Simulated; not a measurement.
# MgSnO3 in I4/mcm, a phase reached by a soft mode: a soft mode frozen in, part 2 of 3

Aim: this structure of MgSnO3 in I4/mcm, a phase reached by a soft mode is to be tested for unstable modes, and one is followed downhill.

DFT PBEsol, scalar-relativistic, plane waves, PAW; PAW set soft_1.

So far. Step 4 (The mode frozen in, largest atomic shift 0.6 Å): The run ends at a pressure of -4.99 GPa, with forces up to 0.80 eV/Å.

The structure was built from a prototype and need not be the compound's stable phase.

### 5. Energy along the mode, all amplitudes (two of the runs are shown above)

An imaginary frequency means negative curvature, so the energy should fall and then rise again as anharmonic terms take over.

This step gave:

```yaml
depth_at_the_lowest_point_sampled: 175.6 meV/atom
largest_atomic_shift_at_that_point: 0.6 Å
```

Energy from the parent against largest atomic shift:

```csv
largest atomic shift (Å),energy from the parent (meV/atom)
0.000,0
0.040,-1.32
0.080,-5.24
0.140,-15.8
0.220,-37.6
0.320,-74.4
0.450,-128
0.600,-176
```

Displacement at unit largest shift by atom:

```csv
atom,x (Å),y (Å),z (Å),size
Mg1,0.00,0.23,0.00,0.23
Mg2,0.00,-0.23,0.00,0.23
Sn3,0.00,0.00,0.00,0.00
Sn4,0.00,0.00,0.00,0.00
O5,0.00,0.00,-0.55,0.55
O6,0.00,0.00,0.55,0.55
O7,0.00,1.00,0.00,1.00
O8,0.00,-1.00,0.00,1.00
O9,0.00,0.00,0.55,0.55
O10,0.00,0.00,-0.55,0.55
```

The lowest of the steps tried is the last one, at 0.6 Å, 176 meV/atom below the parent; the bottom of the well need not coincide with a step.

### 6. Relaxing from the distorted cell

Starting from the lowest point found, all atoms and the cell are let go, so that strain and other modes of the same symmetry can join in.

input.yaml

```yaml
crystal:
  lattice:
    - [-2.7470698359, 2.7470698359, 3.920773283]
    - [2.7470698359, -2.7470698359, 3.920773283]
    - [2.7470698359, 2.7470698359, -3.920773283]
  atoms:
    - { symbol: Mg, position: [0.7756111133, 0.25, 0.5256111133] }
    - { symbol: Mg, position: [0.2243888867, 0.75, 0.4743888867] }
    - { symbol: Sn, position: [0.0, 0.0, 0.0] }
    - { symbol: Sn, position: [0.5, 0.5, 0.0] }
    - { symbol: O, position: [0.6183259416, 0.1183259416, 0.8207085122] }
    - { symbol: O, position: [0.3816740584, 0.8816740584, 0.1792914878] }
    - { symbol: O, position: [0.859207271, 0.75, 0.109207271] }
    - { symbol: O, position: [0.140792729, 0.25, -0.109207271] }
    - { symbol: O, position: [0.2023825706, 0.3816740584, 0.5] }
    - { symbol: O, position: [0.7976174294, 0.6183259416, 0.5] }
kpoints:
  mp_grid: { grid: [6, 6, 6] }
hamiltonian:
  xc: pbesol
  pseudopotentials: { kind: paw, paw: { folder: soft_1 }, xc_functional: pbe }
scf:
  occupations: { method: fixed }
output:
  forces: true
  stress: true
  eigenvalues: true
  write_density: true
  write_potential: true
  elf: true
  volumetric_format: npy
relax:
  adjacent_minimum: "off"
  f_tol: 0.002
  max_steps: 120
  cell: { stress_tol: 0.03 }
```

Started as:

```
$ dft run input.yaml --threads 8 --pin off --max-ram 16384MiB --backend cpu --events-out ev --progress --plain --runs-dir out
```

Numbers of over 12 decimals in the logs are rounded to 6 here.

The program printed:

```text
[...]
Crystal: 10 atoms, lattice volume = 118.351 Å³
Basis set: ecut = 420 eV, 2285 PW (Γ), exchange–correlation on 80×80×80 points (8 copies of the dense FFT grid, shifted against one another)
Bands: 52, of which v1, the nominal top of the filled ones, is band 42 counted from 1 (41 counted from 0)
Symmetry: 4 space group operations
[...]
k-points: 68 of 216
[...]
SCF iter   1: F=—  HF=-19094.150625 eV  |F-HF|=—  |Δ(HF+E_count)|=         —  Δρ=6.70e-2  dr2=3.74e0  ethr=3.10e-3  ⟨swp⟩=4.3  Hψ=13259  notcnv=0  defer=514
[...]
SCF iter   9: F=-19093.429437 eV  HF=-19093.429437 eV  |F-HF|=3.60e-9  |Δ(HF+E_count)|=   6.94e-8  Δρ=4.34e-6  dr2=2.83e-8  ethr=1.19e-10  ⟨swp⟩=18.2  Hψ=32191  notcnv=0
SCF 1 converged in 9 iterations: F = -19093.429437 eV  dr2 = 2.83e-8
[...]
relax step   1: F+E_penalty+E_count = -19093.42943702 eV  Δ(F+E_penalty+E_count) = +0.000e0 eV  max|allowed force component| = 7.264e-1 eV/Å  Δτ_max = 0.0000 Å  P = -4.988 GPa  Ω = 118.351 Å³  (9 SCF iters, dr2 threshold 1.00e-7 eV, accepted)
Crystal: 10 atoms, lattice volume = 117.213 Å³
Basis set: ecut = 420 eV, 2269 PW (Γ), exchange–correlation on 80×80×80 points (8 copies of the dense FFT grid, shifted against one another)
[...]
iter 1 solved again at ethr=9.65e-5 eV; its pass at ethr=3.10e-3 eV (dr2=8.10e-2 eV) is discarded
[...]
SCF iter   7: F=-19093.773556 eV  HF=-19093.773556 eV  |F-HF|=6.68e-8  |Δ(HF+E_count)|=   1.78e-6  Δρ=1.02e-5  dr2=1.02e-7  ethr=1.19e-9  ⟨swp⟩=18.7  Hψ=34447  notcnv=0
SCF 2 converged in 7 iterations: F = -19093.773556 eV  dr2 = 1.02e-7
  Residual-converged pass: ⟨swp⟩=1.0  Hψ=3809  notcnv=0  max |occ|·‖R‖ = 7.0e-9 eV (tolerance 1.0e-8 eV)  dr2=1.02e-7  dr2_onsite=1.55e-8  max |Δocc| = 0.0e0
relax step   2: F+E_penalty+E_count = -19093.77355576 eV  Δ(F+E_penalty+E_count) = -3.441e-1 eV  max|allowed force component| = 6.544e-1 eV/Å  Δτ_max = 0.1084 Å  P = -2.552 GPa  Ω = 117.213 Å³  energy of the carried Pulay correction = +2.675e-3 eV  (7 SCF iters, dr2 threshold 1.00e-6 eV, accepted)
Crystal: 10 atoms, lattice volume = 114.040 Å³
Basis set: ecut = 420 eV, 2233 PW (Γ), exchange–correlation on 80×80×80 points (8 copies of the dense FFT grid, shifted against one another)
[...]
SCF iter   7: F=-19093.995284 eV  HF=-19093.995284 eV  |F-HF|=7.25e-8  |Δ(HF+E_count)|=   5.96e-7  Δρ=1.14e-5  dr2=9.11e-8  ethr=1.19e-9  ⟨swp⟩=19.1  Hψ=34440  notcnv=0
SCF 3 converged in 7 iterations: F = -19093.995284 eV  dr2 = 9.11e-8
[...]
relax step   3: F+E_penalty+E_count = -19093.99528396 eV  Δ(F+E_penalty+E_count) = -2.217e-1 eV  max|allowed force component| = 2.371e-1 eV/Å  Δτ_max = 0.0897 Å  P = +1.844 GPa  Ω = 114.040 Å³  energy of the carried Pulay correction = +1.027e-2 eV  (7 SCF iters, dr2 threshold 1.00e-6 eV, accepted)
[... from here on, the SCF cycles and remarks between the steps are left out ...]
relax step   4: F+E_penalty+E_count = -19094.04201758 eV  Δ(F+E_penalty+E_count) = -4.673e-2 eV  max|allowed force component| = 1.187e-1 eV/Å  Δτ_max = 0.0435 Å  P = +0.607 GPa  Ω = 114.788 Å³  energy of the carried Pulay correction = +8.463e-3 eV  (6 SCF iters, dr2 threshold 1.00e-6 eV, accepted)
relax step   5: F+E_penalty+E_count = -19094.05729632 eV  Δ(F+E_penalty+E_count) = -1.528e-2 eV  max|allowed force component| = 9.832e-3 eV/Å  Δτ_max = 0.0449 Å  P = +0.093 GPa  Ω = 115.094 Å³  energy of the carried Pulay correction = +7.726e-3 eV  (6 SCF iters, dr2 threshold 1.00e-6 eV, accepted)
relax step   6: F+E_penalty+E_count = -19094.05736353 eV  Δ(F+E_penalty+E_count) = -6.720e-5 eV  max|allowed force component| = 2.098e-3 eV/Å  Δτ_max = 0.0027 Å  P = +0.001 GPa  Ω = 115.156 Å³  energy of the carried Pulay correction = +7.578e-3 eV  (5 SCF iters, dr2 threshold 1.72e-7 eV, accepted)
relax step   7: F+E_penalty+E_count = -19094.05737296 eV  Δ(F+E_penalty+E_count) = -9.430e-6 eV  max|allowed force component| = 1.148e-4 eV/Å  Δτ_max = 0.0010 Å  P = +0.001 GPa  Ω = 115.158 Å³  energy of the carried Pulay correction = +7.574e-3 eV  (5 SCF iters, dr2 threshold 6.96e-9 eV, accepted)
relax step   8: F+E_penalty+E_count = -19094.05422988 eV  Δ(F+E_penalty+E_count) = +3.143e-3 eV  max|allowed force component| = 1.808e-4 eV/Å  Δτ_max = 0.0000 Å  P = -0.075 GPa  Ω = 115.158 Å³  stress off target by 1.73e-1 GPa  SCF on the basis re-selected at this cell (its energy is not comparable with the rows above)  (7 SCF iters)
relax step   9: F+E_penalty+E_count = -19094.05434903 eV  Δ(F+E_penalty+E_count) = -1.192e-4 eV  max|allowed force component| = 1.290e-3 eV/Å  Δτ_max = 0.0005 Å  P = +0.016 GPa  Ω = 115.138 Å³  energy of the carried Pulay correction = +2.175e-5 eV  (4 SCF iters, dr2 threshold 7.49e-8 eV, accepted)
relax step  10: F+E_penalty+E_count = -19094.05435026 eV  Δ(F+E_penalty+E_count) = -1.226e-6 eV  max|allowed force component| = 4.726e-5 eV/Å  Δτ_max = 0.0002 Å  P = -0.000 GPa  Ω = 115.142 Å³  energy of the carried Pulay correction = +1.783e-5 eV  (4 SCF iters, dr2 threshold 3.12e-9 eV, accepted)
[...]
SCF iter   4: F=-19094.054411 eV  HF=-19094.054411 eV  |F-HF|=2.91e-11  |Δ(HF+E_count)|=   5.14e-9  Δρ=2.16e-7  dr2=3.40e-11  ethr=1.00e-12  ⟨swp⟩=14.0  Hψ=26347  notcnv=0
SCF 11 converged in 4 iterations: F = -19094.054411 eV  dr2 = 3.40e-11
relax step  11: F+E_penalty+E_count = -19094.05441054 eV  Δ(F+E_penalty+E_count) = -6.028e-5 eV  max|allowed force component| = 4.083e-5 eV/Å  Δτ_max = 0.0000 Å  P = -0.000 GPa  Ω = 115.142 Å³  stress off target by 4.46e-3 GPa  SCF on the basis re-selected at this cell (its energy is not comparable with the rows above)  (4 SCF iters)
basis re-selected at this cell: Δ(F+E_penalty+E_count) = -6.028e-5 eV, ΔP = -0.000 GPa vs the last step (what re-selecting the basis moved, of the pressure what is left beyond the Pulay correction that the steps carried, after the strain that the cell walked since its last selection, with what the two solves' SCF thresholds leave and, on support functions, any second-order correction that the steps lacked; it is no m [...]
SCF converged after 4 iterations
Free energy (F): -19094.054411 eV
[...]
Internal energy: -19094.054411 eV  (E = F + TS)
E sigma→0 (E₀):  -19094.054411 eV
Fermi energy:    8.061218 eV
[...]
--- Forces (eV/Å), atoms counted from 1 ---
  atom   1  Mg     0.00000000     0.00002910     0.00000000
  atom   2  Mg    -0.00000000    -0.00002910    -0.00000000
  atom   3  Sn     0.00000000    -0.00000000     0.00000000
  atom   4  Sn     0.00000000     0.00000000     0.00000000
  atom   5  O     -0.00001677    -0.00001925    -0.00004083
  atom   6  O      0.00001677     0.00001925     0.00004083
  atom   7  O     -0.00000000     0.00002525     0.00000000
  atom   8  O      0.00000000    -0.00002525    -0.00000000
  atom   9  O      0.00001677    -0.00001925     0.00004083
  atom  10  O     -0.00001677     0.00001925    -0.00004083
  max |Σ_I F_I| component: 3.39e-21 eV/Å
--- Stress (GPa, compression-positive) ---
        0.002851       0.000000      -0.003112
        0.000000      -0.002638      -0.000000
       -0.003104      -0.000000      -0.001537
  P = ⅓ Tr σ = -0.0004 GPa (-0.004 kbar)
--- Band table (eV; the first three rows and the last of 68) ---
  k-point 0: bands = [... 38 lower, 7.7094, 7.7833, 7.7833, 8.0437, 10.2693, 15.0955, 15.2434, 16.3516, ... 6 higher]
  k-point 1: bands = [... 38 lower, 7.6179, 7.7012, 7.9303, 7.9410, 11.0671, 15.0364, 15.3243, 15.7586, ... 6 higher]
  k-point 2: bands = [... 38 lower, 7.5417, 7.5596, 7.6574, 7.9567, 12.4372, 14.9335, 15.0912, 16.0542, ... 6 higher]
  k-point 67: bands = [... 38 lower, 7.4248, 7.4873, 7.5311, 8.0073, 13.3098, 14.7132, 15.2676, 15.7037, ... 6 higher]
--- Relaxed structure (9 steps of the walk, 9 accepted, 2 SCFs on fresh bases) ---
  F+E_penalty+E_count = -19094.05441054 eV   max|allowed force component| = 4.083e-5 eV/Å   (the final SCF, on the basis selected at the relaxed cell)
  cell:  # Å, volume = 115.1419 Å³
    - [-2.865825, 2.686303, 3.925390]
    - [2.685881, -2.686303, 3.799313]
    - [2.865825, 2.686303, -3.925390]
  atoms:
    - { symbol: Mg, position: [0.750000, 0.250000, 0.500000] }
    - { symbol: Mg, position: [0.250000, 0.750000, 0.500000] }
    - { symbol: Sn, position: [5.390457864873524e-19, 0, 6.275346304354775e-19] }
    - { symbol: Sn, position: [0.5, 0.500000, -3.8163916471489756e-17] }
    - { symbol: O, position: [0.614826, 0.114825, 0.864824] }
    - { symbol: O, position: [0.385174, 0.885175, 0.135176] }
    - { symbol: O, position: [0.885173, 0.750000, 0.135173] }
    - { symbol: O, position: [0.114827, 0.250000, -0.135173] }
    - { symbol: O, position: [0.249999, 0.385175, 0.500001] }
    - { symbol: O, position: [0.750001, 0.614825, 0.499999] }
```

Wall time 49 s (8 threads of Arm Neoverse V2, shared host); peak memory 0.79 GiB.

Step by step:

```csv
step,energy less that of the first step (eV),largest force component (eV/Å),pressure (GPa),volume (Å³)
1,0.0000,0.7264,-4.99,118.35
2,-0.3441,0.6544,-2.55,117.21
3,-0.5658,0.2371,1.84,114.04
4,-0.6126,0.1187,0.61,114.79
5,-0.6279,0.0098,0.09,115.09
6,-0.6279,0.0021,0.00,115.16
7,-0.6279,0.0001,0.00,115.16
8*,-0.6248,0.0002,-0.07,115.16
9,-0.6249,0.0013,0.02,115.14
10,-0.6249,0.0000,0.00,115.14
11*,-0.6250,0.0000,0.00,115.14
```

Relaxation steps marked * repeat the geometry before them on a plane-wave basis chosen anew for their cell, so energy and pressure can jump there.

Forces are held to the 4 operations that the run works with; a distortion that breaks them can't arise in this run.

```csv
cell as run,before,after,change
a (Å),5.520,5.553,+0.6 %
b (Å),5.520,5.373,-2.7 %
c (Å),5.520,5.553,+0.6 %
α (°),120.30,118.93,-1.1 %
β (°),120.30,122.14,+1.5 %
γ (°),89.47,90.00,+0.6 %
volume (Å³/atom),11.84,11.51,-2.7 %
```

The atoms that moved most (Å, as changes of fractional coordinates times the final cell):

```csv
atom,dx,dy,dz,length
O10,0.127,-0.119,-0.200,0.265
O5,0.127,0.119,-0.200,0.265
O9,-0.127,0.119,0.200,0.265
O6,-0.127,-0.119,0.200,0.265
O7,0.000,0.140,0.000,0.140
O8,0.000,-0.140,0.000,0.140
Mg2,0.000,0.138,0.000,0.138
Mg1,0.000,-0.138,0.000,0.138
```

Numbers from this step:

```yaml
pressure: -4.42e-4 GPa
gap_on_the_k_mesh: 2.208 eV
volume_per_atom: 11.51 Å³
```

Electrostatic potential energy in the bc plane of the conventional cell at fractional x = 0.500, with atoms of Mg and Sn and O within 0.2 Å of it. With pseudopotentials it is smooth inside the atoms' cores, unlike the true potential.

Ten even steps from '_' (-56 eV) to '@' (14 eV), each cell a mean:
```
@@@@@@@@%%++##@@%%++##@@@@@@@@
@@@@@@@@@@##++++++**%%@@@@@@@@
%%%%@@@@@@%%######%%@@@@@@@@%%
--++%%@@##++**%%@@@@@@@@@@##==
__::##%%==::--##@@@@@@@@%%==__
__..##%%==::--##@@@@@@@@%%==__
::++%%@@##++**%%@@@@@@@@@@##--
%%%%@@@@@@%%######%%@@@@@@@@%%
@@@@@@@@@@##++++++**%%@@@@@@@@
@@@@@@@@%%++##@@%%++##@@@@@@@@
@@@@@@@@%%++%%@@@@++**@@@@@@@@
@@@@@@@@%%**++%%##++##@@@@@@@@
@@@@@@@@@@%%**++++##%%@@@@@@@@
**##@@@@@@@@%%%%%%##%%@@@@%%**
__--%%@@@@@@@@@@**====##%%**..
__..##@@@@@@@@@@==::--**%%==__
__--%%@@@@@@@@@@++--==##%%**..
**##@@@@@@@@%%%%%%##%%@@@@%%**
@@@@@@@@@@%%**++**##%%@@@@@@@@
@@@@@@@@%%**++##**++##@@@@@@@@
@@@@@@@@%%++%%@@@@++**@@@@@@@@
```
Columns run along b (5.4 Å; values clipped at the 3rd and 97th percentile), rows up along c (7.7 Å), edges of the conventional cell, whose origin can differ from the input's. Atoms in or near the plane, at fractional coordinates: Mg at (0.00, 0.75), Mg at (0.00, 0.25), Sn at (0.50, 0.50), Sn at (0.50, 0.00), O at (0.64, 0.25), O at (0.36, 0.75).

Valence density in the bc plane of the conventional cell at fractional x = 0.500, with atoms of Mg and Sn and O within 0.2 Å of it. It is the smooth field of the valence electrons, not physical close to the nuclei.

Ten steps, logarithmic in the rise over the least value, from '0' (0 e/Å³) to '9' (25 e/Å³), each cell a mean:
```
000013677521100
000012455311110
000012222100110
530235421000014
962357641000048
962357641000048
531235431000015
000012221100110
000012455211110
000013677521110
000114787521000
001112576410000
001111233210000
210000123331001
850000024653127
971000025774249
850000024653137
210000123332002
001111233210000
001112566410000
000114787521000
```
Columns run along b (5.4 Å), rows up along c (7.7 Å), edges of the conventional cell, whose origin can differ from the input's. Atoms in or near the plane, at fractional coordinates: Mg at (0.00, 0.75), Mg at (0.00, 0.25), Sn at (0.50, 0.50), Sn at (0.50, 0.00), O at (0.64, 0.25), O at (0.36, 0.75).

ELF in the bc plane of the conventional cell at fractional x = 0.500, with atoms of Mg and Sn and O within 0.2 Å of it. It is the smooth field of the valence electrons, not physical close to the nuclei.

Ten even steps from '_' (0.00) to '@' (0.82), each cell a mean:
```
__..::....::______..::--====::
______....::::....::::--++++--
____..--==++==--::....--==--..
--....**%%%%%%##--..__......::
::--::%%@@**%%@@++..______::--
::--::%%@@**##@@++..______::--
--::..##@@%%%%##--..__......::
______--++++==--::....--==--..
______....::::....::::--++++--
__........::______..::--====::
__::==--::::______..::::--::..
..==++==::::..____..........__
..--++==::..::::::----::..____
....::--......--**####**::__..
--::__..____::##@@%%%%@@==..--
..--..______--%%%%++##@@++::::
--::....____::##@@%%%%@@==..--
....::--......--**####**--__..
..--++==::..::::::----::..____
..==++==::::..____........____
..::==--::::______..::::::::..
```
Columns run along b (5.4 Å), rows up along c (7.7 Å), edges of the conventional cell, whose origin can differ from the input's. Atoms in or near the plane, at fractional coordinates: Mg at (0.00, 0.75), Mg at (0.00, 0.25), Sn at (0.50, 0.50), Sn at (0.50, 0.00), O at (0.64, 0.25), O at (0.36, 0.75).

The distorted start has space group C2/c; the relaxation ends in R-3c.

### 7. The new phase in its own primitive cell

The relaxed structure is symmetrised, reduced to its primitive cell and relaxed tightly, as its phonons need.

input.yaml

```yaml
crystal:
  lattice:
    - [2.6863060612, 1.5509395275, 4.6060870237]
    - [-2.6863060612, 1.5509395275, 4.6060870237]
    - [0.0, -3.1018790551, 4.6060870237]
  atoms:
    - { symbol: Mg, position: [0.25, 0.25, 0.25] }
    - { symbol: Mg, position: [0.75, 0.75, 0.75] }
    - { symbol: Sn, position: [0.5, 0.5, 0.5] }
    - { symbol: Sn, position: [0.0, 0.0, 0.0] }
    - { symbol: O, position: [0.1148251481, 0.3851748519, 0.75] }
    - { symbol: O, position: [0.8851748519, 0.6148251481, 0.25] }
    - { symbol: O, position: [0.3851748519, 0.75, 0.1148251481] }
    - { symbol: O, position: [0.6148251481, 0.25, 0.8851748519] }
    - { symbol: O, position: [0.75, 0.1148251481, 0.3851748519] }
    - { symbol: O, position: [0.25, 0.8851748519, 0.6148251481] }
kpoints:
  mp_grid: { grid: [6, 6, 6] }
hamiltonian:
  xc: pbesol
  pseudopotentials: { kind: paw, paw: { folder: soft_1 }, xc_functional: pbe }
scf:
  occupations: { method: fixed }
output:
  forces: true
  stress: true
  eigenvalues: true
relax:
  adjacent_minimum: "off"
  f_tol: 0.001
  max_steps: 60
  cell: { stress_tol: 0.01 }
```

The program printed:

```text
[...]
Crystal: 10 atoms, lattice volume = 115.142 Å³
Basis set: ecut = 420 eV, 2235 PW (Γ), exchange–correlation on 80×80×80 points (8 copies of the dense FFT grid, shifted against one another)
Bands: 52, of which v1, the nominal top of the filled ones, is band 42 counted from 1 (41 counted from 0)
Symmetry: 12 space group operations
[...]
k-points: 32 of 216
[...]
- { symbol: Sn, position: [0.500000, 0.500000, 0.500000] }
    - { symbol: Sn, position: [0.0, 0.0, 0.0] }
    - { symbol: O, position: [0.114825, 0.385175, 0.750000] }
    - { symbol: O, position: [0.8851748519, 0.6148251481, 0.250000] }
    - { symbol: O, position: [0.3851748519, 0.75, 0.114825] }
    - { symbol: O, position: [0.6148251481, 0.25, 0.885175] }
    - { symbol: O, position: [0.75, 0.1148251481, 0.385175] }
    - { symbol: O, position: [0.250000, 0.8851748519, 0.614825] }
[key lines of the parts left out:]
SCF converged after 6 iterations
Free energy (F): -19094.054409 eV
Fermi energy:    8.061194 eV
P = ⅓ Tr σ = -0.0006 GPa (-0.006 kbar)
```

Elapsed: 16 s, on 8 threads; peak memory 0.64 GiB.

Little changed from the start: no atom moved by 0.005 Å and no cell edge by 0.1 %.

Numbers from this step:

```yaml
pressure: -6.36e-4 GPa
direct_gap_on_mesh: 2.225 eV
```

The largest force component left is 0.017 meV/Å and the pressure is -0.001 GPa, within the tolerances set. The cell now holds 11.51 Å³/atom.

[end of part 2 of 3]

[Logs are printed without paths, hosts, clocks, repeated set-up lines and the standing remarks that a program may print on its own settings, such as how far it seeks lower states.]

[Hosts, paths, dates, database ids (printed as entryN), source tags and the programs' standing remarks are cut or masked in the printed files.]
